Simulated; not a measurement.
## SnSe2 monolayer (2H): optical mode 4 E' to A1 single part against strain, fitted and tested on a withheld row

System: SnSe2 monolayer (2H), 1 Sn and 2 Se in the cell. From the study “SnSe2 monolayer (2H): modes against uniaxial strain along a, the zigzag direction, with the width clamped”.

Method: DFT PBE, scalar-relativistic, plane waves, PAW; PAW set soft_1. Settings shared by all rows: cutoff 420 eV, Gaussian occupations, smearing width 0.1 eV. The width is clamped, so the contraction across the strain that a free sheet shows is left out. These are harmonic frequencies at zero temperature: anharmonic shifts, linewidths and thermal expansion are left out. Spin-orbit coupling is left out, which can matter for the heavy elements here. The starting cell was built on a prototype and not taken from a measurement. Only the zone centre was solved, so an instability at another wavevector cannot show here.

Optical modes are counted from below at rest and tracked from member to member by their patterns, and modes that stay within 0.3 cm⁻¹ of each other stand once; imaginary frequencies occur in the series; the cell is clamped and the atoms are relaxed; all runs use 12×12×1 k points and Gaussian smearing of 0.1 eV.

Computed values, one withheld:

| strain (%) | optical mode 4 E' to A1 single part (cm⁻¹) |
| --- | --- |
| -3 | 133.16 |
| -2 | 132.09 |
| -1 | 131.07 |
| 0 | 130.19 |
| 1 | 129.41 |
| 2 | 128.63 |
| 3 | 127.69 |
| 4 | ? |
| 5 | 125.46 |

Q: Choose a law, fit it, and give the withheld optical mode 4 E' to A1 single part (strain = 4 %).

**Law.** A mode that keeps its pattern shifts smoothly with strain, linearly at first; a cubic holds the slope and its change. In symbols, ω = c0 + c1 x + c2 x² + c3 x³, x in %, with optical mode 4 E' to A1 single part in cm⁻¹.

**Fit.** Least squares on 8 rows gives c0 = 130.223, c1 = -0.8223, c2 = 0.024209 and c3 = -0.010048.

| strain (%) | computed | fit | computed − fit |
| --- | --- | --- | --- |
| -3 | 133.16 | 133.179 | -0.019 |
| -2 | 132.09 | 132.045 | 0.045 |
| -1 | 131.07 | 131.080 | -0.010 |
| 0 | 130.19 | 130.223 | -0.033 |
| 1 | 129.41 | 129.415 | -0.005 |
| 2 | 128.63 | 128.595 | 0.035 |
| 3 | 127.69 | 127.703 | -0.013 |
| 5 | 125.46 | 125.461 | -0.001 |

At zero strain the mode shifts by -0.822 cm⁻¹, or -0.631 %, for each percent of strain.

**Prediction.** At strain = 4 % the law predicts 126.678 cm⁻¹. The computed value is 126.62 cm⁻¹, 0.058 below the prediction (under 0.1 % of it). The row lies between fitted rows, so this is an interpolation. The miss is 2.3 times the rms residual of the fit, 0.025.

Wall times in the study that this comes from, which may hold more runs than are used here (PBE, SnSe2, 3 atoms, cutoff 420 eV), all on 4 threads of Arm Neoverse V1, shared host:

| run | k-mesh | runs | wall time |
| --- | --- | --- | --- |
| cell relaxation | 6×6×1 | 1 | 14 s |
| cell relaxation | 12×12×1 | 2 | 24 to 27 s each |
| DFPT phonons | 12×12×1 | 9 | 99 s to 2.7 min each |
| relaxation of atoms | 12×12×1 | 8 | 48 to 58 s each |

[Hosts, paths, dates, database ids (printed as entryN), source tags and the programs' standing remarks are cut or masked in the printed files.]
